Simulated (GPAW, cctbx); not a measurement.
## What do these deviations say about the bonding?

(GaAs)2(GaP)2, P-4m2 (no. 115), a = 3.9983 Å, b = 3.9983 Å, c = 11.2992 Å, α = 90.00°, β = 90.00°, γ = 90.00°.

| atom | mult. | x | y | z |
| --- | --- | --- | --- | --- |
| As1 | 2 | 1/2 | 0 | 0.8705 |
| Ga1 | 2 | 0 | 0 | 0.7411 |
| Ga2 | 1 | 1/2 | 1/2 | 0 |
| Ga3 | 1 | 1/2 | 1/2 | 1/2 |
| P1 | 2 | 1/2 | 0 | 0.3794 |

The cell is a (GaAs)2(GaP)2 superlattice along [001] of the zinc-blende type, started at the mean lattice constant and relaxed freely, with no substrate.

Absolute values of the static structure factors of the conventional cell from DFT (PBE, GPAW) against free spherical atoms, in electrons:

```csv
hkl,d (Å),free atoms,crystal
001,11.299,19.98,19.98
002,5.650,1.61,1.61
100,3.998,0.00,0.00
101,3.769,25.73,25.71
003,3.766,19.57,19.61
102,3.264,132.68,133.24
110,2.827,26.88,26.46
004,2.825,26.08,25.67
111,2.743,24.23,24.16
103,2.742,20.20,20.13
```

**Question.** Which way does charge move, and which reflections show it best?

Project each element's phase sum on the total phase. |F| rises if density moves to atoms that scatter in phase and falls if it moves to atoms that scatter against it; the rule is for low angles, since changes of shape take over beyond. Where all elements are in phase the terms compete, and the compactness of the donor's and the acceptor's density matters too.

| hkl | As in phase | Ga in phase | P in phase | change (e) | (%) |
| --- | --- | --- | --- | --- | --- |
| 001 | +1.4 | -0.1 | -1.5 | 0.00 | 0.0 |
| 002 | +0.1 | 0.0 | -0.1 | 0.00 | 0.0 |
| 100 | 0.0 | 0.0 | 0.0 | 0.00 | - |
| 101 | +1.4 | 0.0 | -1.4 | -0.02 | -0.1 |
| 003 | +1.5 | -0.3 | -1.3 | +0.04 | +0.2 |
| 102 | +1.2 | +3.2 | +1.2 | +0.56 | +0.4 |
| 110 | -2.0 | +4.0 | -2.0 | -0.42 | -1.6 |
| 004 | -2.0 | +4.0 | -2.0 | -0.41 | -1.6 |

Low-angle reflections that set elements apart and change by more than 0.05 e: 110 and 004 (001, 002, 101 and 003 hardly move and tell little). The signs fit a gain of density on As and P and a loss on Ga. The best witness is 110, -1.6 %, where P enters with -2.0. The real-space density agrees: Voronoi charges As -0.15, Ga +0.17, P -0.19 e. The shortest bond, Ga–P, has Δρ = +0.13 e/Å³ at its midpoint, a covalent bond charge.

Measured cost of the runs behind these results (Ga2AsP), on shared hosts:

| program | run | level | atoms | k-mesh | cutoff | hardware | wall time |
| --- | --- | --- | --- | --- | --- | --- | --- |
| GPAW | relaxation | PBE | 8 | 6×6×2 | 570 eV | 4 MPI ranks of AMD EPYC 9R45 (Zen 5) | 39 s |
| GPAW | SCF and density | PBE | 8 | 6×6×3 | 450 eV | 4 MPI ranks of AMD EPYC 9R45 (Zen 5) | 7.8 s |
| cctbx | structure factors | – | – | – | – | 1 thread of AMD EPYC 9R45 (Zen 5) | 0.15 s |

Each time is that of one step. Some steps read the files of earlier runs, which need not all be listed here.

[Outputs are excerpts: Python notices, other lines and further rows are left out; steps that failed or that the build refused (PBEsol, TPSS) are not shown.]

[Logs are printed without paths, hosts, clocks, repeated set-up lines and the standing remarks that a program may print on its own settings, such as how far it seeks lower states.]
